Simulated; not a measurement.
## Deformation potentials of BaZnPF (P4/nmm) by GW

Wanted: gap changes of BaZnPF (P4/nmm) under several strains (per length; ions relaxed at each).

Calculated with an electronic-structure code; a semilocal functional, HSE06 and G0W0, plane waves, PAW.

Report form: the programs' logs are mostly left out.

### 1. The starting structure

The structure is tetragonal, space group P4/nmm (No. 129). Conventional cell: a = 4.156 Å, b = 4.156 Å, c = 9.457 Å, α = 90.00°, β = 90.00°, γ = 90.00°. Ba has 4 F at 2.62 Å and 4 P at 3.41 Å nearest. Nearest to Zn lie 4 P at 2.51 Å. Nearest to P lie 4 Zn at 2.51 Å and 4 Ba at 3.41 Å. F has 4 Ba at 2.62 Å nearest. Farther neighbours and most contacts between anions are not listed.

Coordinates:

```cif
data_structure
_symmetry_space_group_name_H-M 'P4/nmm:1'
_symmetry_Int_Tables_number 129
_cell_length_a 4.1563
_cell_length_b 4.1563
_cell_length_c 9.4574
_cell_angle_alpha 90.000
_cell_angle_beta 90.000
_cell_angle_gamma 90.000
_cell_volume 163.38
loop_
_atom_site_label
_atom_site_type_symbol
_atom_site_symmetry_multiplicity
_atom_site_Wyckoff_symbol
_atom_site_fract_x
_atom_site_fract_y
_atom_site_fract_z
_atom_site_occupancy
Ba1 Ba 2 c 0.50000 0.00000 0.33177 1
Zn1 Zn 2 a 0.50000 0.50000 0.00000 1
P1 P 2 c 0.00000 0.50000 0.14910 1
F1 F 2 b 0.50000 0.50000 0.50000 1
```

The start is a cell from the Crystallography Open Database. Spin-orbit coupling is left out unless a step names it.

### 2. Unstrained: relaxing the ions

Gaps follow bond lengths, so the structure is brought to rest first.

This step: DFT, PBE, plane waves, PAW; PAW set soft_1.

Input file input.yaml:

```yaml
crystal:
  lattice:
    - [4.15634, 0.0, 0.0]
    - [0.0, 4.15634, 0.0]
    - [0.0, 0.0, 9.45743]
  atoms:
    - { symbol: Ba, position: [0.5, 0.0, 0.33177] }
    - { symbol: Ba, position: [0.0, 0.5, 0.66823] }
    - { symbol: Zn, position: [0.5, 0.5, 0.0] }
    - { symbol: Zn, position: [0.0, 0.0, 0.0] }
    - { symbol: P, position: [0.0, 0.5, 0.1491] }
    - { symbol: P, position: [0.5, 0.0, 0.8509] }
    - { symbol: F, position: [0.5, 0.5, 0.5] }
    - { symbol: F, position: [0.0, 0.0, 0.5] }
kpoints:
  mp_grid: { grid: [6, 6, 2] }
hamiltonian:
  xc: pbe
  pseudopotentials: { kind: paw, paw: { folder: soft_1 } }
scf:
  occupations: { method: fermi_dirac, width: 0.02 }
relax:
  f_tol: 0.01
```

Launch:

```
> dft run input.yaml --threads 4 --pin off --max-ram 138240MiB --backend cuda --events-out ev --progress --plain --runs-dir out --devices 1 --max-vram 26GiB
```

Elapsed: 6.7 s, on 1 × NVIDIA H100 80GB HBM3 (shared by 3 runs) with 4 threads of AMD EPYC 7R13 (Zen 3), shared host; peak memory 0.98 GiB.

The steps of the relaxation:

```
step  energy less that of the first step (eV)  largest force component (eV/Å)
   1                                   0.0000                          0.1443
   2                                   0.0287                          0.5574
   3                                  -0.0020                          0.0083
```

Relaxation step 2 was tried and not accepted.

The run keeps the 16 symmetry operations that it works with, so distortions that break them were not tested.

The atoms that moved most (Å):

```
atom     dx     dy      dz  length
 Ba1  0.000  0.000  -0.013   0.013
 Ba2  0.000  0.000   0.013   0.013
```

### 3. Unstrained: PBE

Input file input.yaml:

```yaml
crystal:
  lattice:
    - [4.15634, 0.0, 0.0]
    - [0.0, 4.15634, 0.0]
    - [0.0, 0.0, 9.45743]
  atoms:
    - { symbol: Ba, position: [0.5, 0.0, 0.3304112316] }
    - { symbol: Ba, position: [0.0, 0.5, 0.6695887684] }
    - { symbol: Zn, position: [0.5, 0.5, 0.0] }
    - { symbol: Zn, position: [0.0, 0.0, 0.0] }
    - { symbol: P, position: [0.0, 0.5, 0.1492557391] }
    - { symbol: P, position: [0.5, 0.0, 0.8507442609] }
    - { symbol: F, position: [0.5, 0.5, 0.5] }
    - { symbol: F, position: [0.0, 0.0, 0.5] }
kpoints:
  mp_grid: { grid: [6, 6, 4] }
  band_path:
    path:
      - [0.0, 0.0, 0.0]
      - [0.0, 0.5, 0.0]
      - [0.5, 0.5, 0.0]
      - [0.0, 0.0, 0.5]
      - [0.0, 0.5, 0.5]
      - [0.5, 0.5, 0.5]
    npoints: 1
hamiltonian:
  xc: pbe
  pseudopotentials: { kind: paw, paw: { folder: soft_1 } }
scf:
  occupations: { method: fermi_dirac, width: 0.02 }
  n_extra_bands: 6
output:
  eigenvalues: true
  forces: true
  stress: true
```

Run time: 4.9 s. Hardware: 1 × NVIDIA H100 80GB HBM3 (shared by 3 runs) with 4 threads; peak memory 0.95 GiB.

Numbers from this step:

- pressure: 0.8132 GPa
- gap: 0.4296 eV
- valence top at: Γ
- conduction bottom at: Γ
- least direct gap: 0.4296 eV

The gap is direct, at Γ.

### 4. Unstrained: G0W0

G0W0 replaces the xc potential by the self-energy, built once from these orbitals. Only a window of levels is corrected, while the sums run over the empty bands that the input names. This step takes PAW set soft_1 files.

This step: G0W0 on PBE, plane waves, PAW; PAW set soft_1.

input.yaml, the sections that differ from step 3:

```yaml
kpoints:
  mp_grid: { grid: [4, 4, 2] }
scf:
  occupations: { method: fixed }
gw:
  n_empty_bands: 614
  ecut_chi: 140
  qp_bands: [v2, c2]
  qp_kpoints: band_edges
  screening: { model: contour_deformation }
# crystal, hamiltonian: as in step 3
# output: removed
```

It took 30 s on 1 × NVIDIA H100 80GB HBM3 (shared by 3 runs) with 4 threads; peak memory 2.5 GiB; 52 s of CPU time.

Numbers from this step:

* bands summed: 648
* RPA ε∞ on this mesh (eigenvalues): 4.492, 10.05, 10.05
* plane waves in the screening matrix: 587
* q-points in the mesh: 32
* G0W0 gap on the mesh: 1.302 eV
* k of the valence top: 0, 0, 0
* k of the conduction bottom: 0, 0, 0
* starting gap on the mesh: 0.4160 eV
* Z at the valence top: 0.7535
* Z at the conduction bottom: 0.7817
* least direct G0W0 gap on the computed points: 1.302 eV

The gap on the mesh goes from 0.42 eV to 1.30 eV, a correction of +0.89 eV. Between the two edge states, bare exchange in place of the xc potential would open the gap by 5.94 eV, and correlation takes back 5.06 eV.

### 5. Unstrained: HSE06

HSE06 mixes in a quarter of exact exchange at short range. Exchange couples all pairs of k points, which makes a full band path dear, so levels are read on the mesh and at chosen points.

This step: DFT, HSE06, plane waves, PAW; PAW set soft_1.

input.yaml, as its differences from that of step 4:

```diff
@@ -16,4 +16,13 @@
   mp_grid: { grid: [4, 4, 2] }
+  band_path:
+    path:
+      - [0.0, 0.0, 0.0]
+      - [0.0, 0.5, 0.0]
+      - [0.5, 0.5, 0.0]
+      - [0.0, 0.0, 0.5]
+      - [0.0, 0.5, 0.5]
+      - [0.5, 0.5, 0.5]
+    npoints: 1
 hamiltonian:
-  xc: pbe
+  xc: hse06
   pseudopotentials: { kind: paw, paw: { folder: soft_1 } }
@@ -21,7 +30,8 @@
   occupations: { method: fixed }
-gw:
-  n_empty_bands: 614
-  ecut_chi: 140
-  qp_bands: [v2, c2]
-  qp_kpoints: band_edges
-  screening: { model: contour_deformation }
+  n_extra_bands: 6
+output:
+  eigenvalues: true
+  write_density: true
+  write_potential: true
+  elf: true
+  volumetric_format: npy
```

Elapsed: 22 s, on 1 × NVIDIA H100 80GB HBM3 (shared by 3 runs) with 4 threads; peak memory 1.3 GiB; 41 s of CPU time.

This step gave:

```yaml
gap: 1.231 eV
valence_top_at: Γ
conduction_bottom_at: Γ
least_direct_gap: 1.231 eV
exact_exchange_fraction: 0.25
```

The gap stands +0.80 eV against PBE.

### 6. Hydrostatic +2.0 %: relaxing the ions

This step: DFT, PBE, plane waves, PAW; PAW set soft_1.

The cell differs from the one that the last finished run ended in (a 4.156 → 4.239 Å, b 4.156 → 4.239 Å, c 9.457 → 9.647 Å).

Input file input.yaml:

```yaml
crystal:
  lattice:
    - [4.2394668, 0.0, 0.0]
    - [0.0, 4.2394668, 0.0]
    - [0.0, 0.0, 9.6465786]
  atoms:
    - { symbol: Ba, position: [0.5, 0.0, 0.3304112316] }
    - { symbol: Ba, position: [0.0, 0.5, 0.6695887684] }
    - { symbol: Zn, position: [0.5, 0.5, 0.0] }
    - { symbol: Zn, position: [0.0, 0.0, 0.0] }
    - { symbol: P, position: [0.0, 0.5, 0.1492557391] }
    - { symbol: P, position: [0.5, 0.0, 0.8507442609] }
    - { symbol: F, position: [0.5, 0.5, 0.5] }
    - { symbol: F, position: [0.0, 0.0, 0.5] }
kpoints:
  mp_grid: { grid: [6, 6, 2] }
hamiltonian:
  xc: pbe
  pseudopotentials: { kind: paw, paw: { folder: soft_1 } }
scf:
  occupations: { method: fermi_dirac, width: 0.02 }
relax:
  f_tol: 0.01
```

Run time: 9.9 s. Hardware: 1 × NVIDIA H100 80GB HBM3 (shared by 3 runs) with 4 threads; peak memory 0.98 GiB; 11 s of CPU time.

Relaxation path:

```
step  energy less that of the first step (eV)  largest force component (eV/Å)
   1                                   0.0000                          0.2575
   2                                   0.1449                          1.2156
   3                                  -0.0124                          0.0576
   4                                  -0.0133                          0.0015
   5                                  -0.0133                          0.0014
```

Relaxation step 2 was tried and not accepted.

The run keeps the 16 symmetry operations that it works with, so distortions that break them were not tested.

The atoms that moved most (Å):

```
atom     dx     dy      dz  length
  P5  0.000  0.000  -0.031   0.031
  P6  0.000  0.000   0.031   0.031
 Ba1  0.000  0.000   0.022   0.022
 Ba2  0.000  0.000  -0.022   0.022
```

### 7. Hydrostatic +2.0 %: PBE

Input file input.yaml:

```yaml
crystal:
  lattice:
    - [4.2394668, 0.0, 0.0]
    - [0.0, 4.2394668, 0.0]
    - [0.0, 0.0, 9.6465786]
  atoms:
    - { symbol: Ba, position: [0.5, 0.0, 0.3327069562] }
    - { symbol: Ba, position: [0.0, 0.5, 0.6672930438] }
    - { symbol: Zn, position: [0.5, 0.5, 0.0] }
    - { symbol: Zn, position: [0.0, 0.0, 0.0] }
    - { symbol: P, position: [0.0, 0.5, 0.1460656277] }
    - { symbol: P, position: [0.5, 0.0, 0.8539343723] }
    - { symbol: F, position: [0.5, 0.5, 0.5] }
    - { symbol: F, position: [0.0, 0.0, 0.5] }
kpoints:
  mp_grid: { grid: [6, 6, 4] }
  band_path:
    path:
      - [0.0, 0.0, 0.0]
      - [0.0, 0.5, 0.0]
      - [0.5, 0.5, 0.0]
      - [0.0, 0.0, 0.5]
      - [0.0, 0.5, 0.5]
      - [0.5, 0.5, 0.5]
    npoints: 1
hamiltonian:
  xc: pbe
  pseudopotentials: { kind: paw, paw: { folder: soft_1 } }
scf:
  occupations: { method: fermi_dirac, width: 0.02 }
  n_extra_bands: 6
output:
  eigenvalues: true
  forces: true
  stress: true
```

The job ended after 5.9 s (1 × NVIDIA H100 80GB HBM3 (shared by 3 runs) with 4 threads; peak memory 0.95 GiB).

Numbers from this step:

| Item | Value |
| --- | --- |
| pressure | -2.190 GPa |
| gap | 0.3956 eV |
| valence top at | Γ |
| conduction bottom at | Γ |
| least direct gap | 0.3956 eV |

The gap is direct, at Γ.

### 8. Hydrostatic +2.0 %: G0W0

This step: G0W0 on PBE, plane waves, PAW; PAW set soft_1.

input.yaml, the sections that differ from step 7:

```yaml
kpoints:
  mp_grid: { grid: [4, 4, 2] }
scf:
  occupations: { method: fixed }
gw:
  n_empty_bands: 614
  ecut_chi: 140
  qp_bands: [v2, c2]
  qp_kpoints: band_edges
  screening: { model: contour_deformation }
# crystal, hamiltonian: as in step 7
# output: removed
```

Run time: 28 s. Hardware: 1 × NVIDIA H100 80GB HBM3 (shared by 3 runs) with 4 threads; peak memory 2.6 GiB.

Numbers from this step:

```yaml
bands_summed: 648
rpa_eps_infinity_on_this_mesh_eigenvalues: 4.426, 10.27, 10.27
plane_waves_in_the_screening_matrix: 627
g0w0_gap_on_the_mesh: 1.259 eV
k_of_the_valence_top: 0, 0, 0
k_of_the_conduction_bottom: 0, 0, 0
starting_gap_on_the_mesh: 0.3817 eV
least_direct_g0w0_gap_on_the_computed_points: 1.259 eV
```

The gap on the mesh goes from 0.38 eV to 1.26 eV, a correction of +0.88 eV. Between the two edge states, bare exchange in place of the xc potential would open the gap by 5.88 eV, and correlation takes back 5.00 eV.

### 9. Hydrostatic +2.0 %: HSE06

This step: DFT, HSE06, plane waves, PAW; PAW set soft_1.

input.yaml, as its differences from that of step 8:

```diff
@@ -16,4 +16,13 @@
   mp_grid: { grid: [4, 4, 2] }
+  band_path:
+    path:
+      - [0.0, 0.0, 0.0]
+      - [0.0, 0.5, 0.0]
+      - [0.5, 0.5, 0.0]
+      - [0.0, 0.0, 0.5]
+      - [0.0, 0.5, 0.5]
+      - [0.5, 0.5, 0.5]
+    npoints: 1
 hamiltonian:
-  xc: pbe
+  xc: hse06
   pseudopotentials: { kind: paw, paw: { folder: soft_1 } }
@@ -21,7 +30,8 @@
   occupations: { method: fixed }
-gw:
-  n_empty_bands: 614
-  ecut_chi: 140
-  qp_bands: [v2, c2]
-  qp_kpoints: band_edges
-  screening: { model: contour_deformation }
+  n_extra_bands: 6
+output:
+  eigenvalues: true
+  write_density: true
+  write_potential: true
+  elf: true
+  volumetric_format: npy
```

The job ended after 22 s (1 × NVIDIA H100 80GB HBM3 (shared by 3 runs) with 4 threads; peak memory 1.4 GiB; 42 s of CPU time).

Numbers from this step:

```
gap                  : 1.196 eV
valence top at       : Γ
conduction bottom at : Γ
least direct gap     : 1.196 eV
```

The gap stands +0.80 eV against PBE.

### 10. Hydrostatic -0.5 %: relaxing the ions

This step: DFT, PBE, plane waves, PAW; PAW set soft_1.

The cell differs from the one that the last finished run ended in (a 4.239 → 4.136 Å, b 4.239 → 4.136 Å, c 9.647 → 9.410 Å).

Input file input.yaml:

```yaml
crystal:
  lattice:
    - [4.1355583, 0.0, 0.0]
    - [0.0, 4.1355583, 0.0]
    - [0.0, 0.0, 9.41014285]
  atoms:
    - { symbol: Ba, position: [0.5, 0.0, 0.3304112316] }
    - { symbol: Ba, position: [0.0, 0.5, 0.6695887684] }
    - { symbol: Zn, position: [0.5, 0.5, 0.0] }
    - { symbol: Zn, position: [0.0, 0.0, 0.0] }
    - { symbol: P, position: [0.0, 0.5, 0.1492557391] }
    - { symbol: P, position: [0.5, 0.0, 0.8507442609] }
    - { symbol: F, position: [0.5, 0.5, 0.5] }
    - { symbol: F, position: [0.0, 0.0, 0.5] }
kpoints:
  mp_grid: { grid: [6, 6, 2] }
hamiltonian:
  xc: pbe
  pseudopotentials: { kind: paw, paw: { folder: soft_1 } }
scf:
  occupations: { method: fermi_dirac, width: 0.02 }
relax:
  f_tol: 0.01
```

Wall time 9.3 s (1 × NVIDIA H100 80GB HBM3 (shared by 3 runs) with 4 threads); peak memory 1 GiB.

The steps of the relaxation:

```
step  energy less that of the first step (eV)  largest force component (eV/Å)
   1                                   0.0000                          0.0793
   2                                   0.0084                          0.3176
   3                                  -0.0011                          0.0218
   4                                  -0.0011                          0.0006
```

Relaxation step 2 was tried and not accepted.

Forces are held to the 16 operations that the run works with; a distortion that breaks them can't arise in this run.

Final coordinates:

```cif
data_structure
_symmetry_space_group_name_H-M 'P 1'
_symmetry_Int_Tables_number 1
_cell_length_a 4.1356
_cell_length_b 4.1356
_cell_length_c 9.4101
_cell_angle_alpha 90.000
_cell_angle_beta 90.000
_cell_angle_gamma 90.000
_cell_volume 160.94
loop_
_atom_site_label
_atom_site_type_symbol
_atom_site_fract_x
_atom_site_fract_y
_atom_site_fract_z
_atom_site_occupancy
Ba1 Ba 0.50000 0.00000 0.32974 1
Ba2 Ba 0.00000 0.50000 0.67026 1
Zn3 Zn 0.50000 0.50000 0.00000 1
Zn4 Zn 0.00000 0.00000 0.00000 1
P5 P 0.00000 0.50000 0.15007 1
P6 P 0.50000 0.00000 0.84993 1
F7 F 0.50000 0.50000 0.50000 1
F8 F 0.00000 0.00000 0.50000 1
```

### 11. Hydrostatic -0.5 %: PBE

Input file input.yaml:

```yaml
crystal:
  lattice:
    - [4.1355583, 0.0, 0.0]
    - [0.0, 4.1355583, 0.0]
    - [0.0, 0.0, 9.41014285]
  atoms:
    - { symbol: Ba, position: [0.5, 0.0, 0.3297395959] }
    - { symbol: Ba, position: [0.0, 0.5, 0.6702604041] }
    - { symbol: Zn, position: [0.5, 0.5, 0.0] }
    - { symbol: Zn, position: [0.0, 0.0, 0.0] }
    - { symbol: P, position: [0.0, 0.5, 0.1500673736] }
    - { symbol: P, position: [0.5, 0.0, 0.8499326264] }
    - { symbol: F, position: [0.5, 0.5, 0.5] }
    - { symbol: F, position: [0.0, 0.0, 0.5] }
kpoints:
  mp_grid: { grid: [6, 6, 4] }
  band_path:
    path:
      - [0.0, 0.0, 0.0]
      - [0.0, 0.5, 0.0]
      - [0.5, 0.5, 0.0]
      - [0.0, 0.0, 0.5]
      - [0.0, 0.5, 0.5]
      - [0.5, 0.5, 0.5]
    npoints: 1
hamiltonian:
  xc: pbe
  pseudopotentials: { kind: paw, paw: { folder: soft_1 } }
scf:
  occupations: { method: fermi_dirac, width: 0.02 }
  n_extra_bands: 6
output:
  eigenvalues: true
  forces: true
  stress: true
```

The job ended after 6 s (1 × NVIDIA H100 80GB HBM3 (shared by 3 runs) with 4 threads; peak memory 0.95 GiB; 6 s of CPU time).

Numbers from this step:

| Property | Result |
| --- | --- |
| pressure | 1.699 GPa |
| gap | 0.4337 eV |
| valence top at | Γ |
| conduction bottom at | Γ |
| least direct gap | 0.4337 eV |

The gap is direct, at Γ.

### 12. Hydrostatic -0.5 %: G0W0

This step: G0W0 on PBE, plane waves, PAW; PAW set soft_1.

input.yaml, the sections that differ from step 11:

```yaml
kpoints:
  mp_grid: { grid: [4, 4, 2] }
scf:
  occupations: { method: fixed }
gw:
  n_empty_bands: 614
  ecut_chi: 140
  qp_bands: [v2, c2]
  qp_kpoints: band_edges
  screening: { model: contour_deformation }
# crystal, hamiltonian: as in step 11
# output: removed
```

Run time: 31 s. Hardware: 1 × NVIDIA H100 80GB HBM3 (shared by 3 runs) with 4 threads; peak memory 2.5 GiB; 52 s of CPU time.

Numbers from this step:

```
bands summed                                 : 648
RPA ε∞ on this mesh (eigenvalues)            : 4.512, 10.03, 10.03
plane waves in the screening matrix          : 575
G0W0 gap on the mesh                         : 1.306 eV
k of the valence top                         : 0, 0, 0
k of the conduction bottom                   : 0, 0, 0
starting gap on the mesh                     : 0.4202 eV
least direct G0W0 gap on the computed points : 1.306 eV
```

The gap on the mesh goes from 0.42 eV to 1.31 eV, a correction of +0.89 eV. Between the two edge states, bare exchange in place of the xc potential would open the gap by 5.96 eV, and correlation takes back 5.07 eV.

### 13. Hydrostatic -0.5 %: HSE06

This step: DFT, HSE06, plane waves, PAW; PAW set soft_1.

input.yaml, as its differences from that of step 12:

```diff
@@ -16,4 +16,13 @@
   mp_grid: { grid: [4, 4, 2] }
+  band_path:
+    path:
+      - [0.0, 0.0, 0.0]
+      - [0.0, 0.5, 0.0]
+      - [0.5, 0.5, 0.0]
+      - [0.0, 0.0, 0.5]
+      - [0.0, 0.5, 0.5]
+      - [0.5, 0.5, 0.5]
+    npoints: 1
 hamiltonian:
-  xc: pbe
+  xc: hse06
   pseudopotentials: { kind: paw, paw: { folder: soft_1 } }
@@ -21,7 +30,4 @@
   occupations: { method: fixed }
-gw:
-  n_empty_bands: 614
-  ecut_chi: 140
-  qp_bands: [v2, c2]
-  qp_kpoints: band_edges
-  screening: { model: contour_deformation }
+  n_extra_bands: 6
+output:
+  eigenvalues: true
```

The job ended after 19 s (1 × NVIDIA H100 80GB HBM3 (shared by 3 runs) with 4 threads; peak memory 1.3 GiB).

Numbers from this step:

```yaml
gap: 1.234 eV
valence_top_at: Γ
conduction_bottom_at: Γ
least_direct_gap: 1.234 eV
```

The gap stands +0.80 eV against PBE.

(Continued in part 2 of 2.)

[Paths, hosts, dates, memory and timing lines, banners, echoed tables and standing remarks are left out of the program output.]

[Logs are printed without paths, hosts, clocks, repeated set-up lines and the standing remarks that a program may print on its own settings, such as how far it seeks lower states.]

[Runs of the session that timed out or met a known fault of the program may be left out.]

[Cells called generated may have been cut or substituted from an entry of the Crystallography Open Database or the Materials Project.]

[Hosts, paths, dates, database ids (printed as entryN), source tags and the programs' standing remarks are cut or masked in the printed files.]
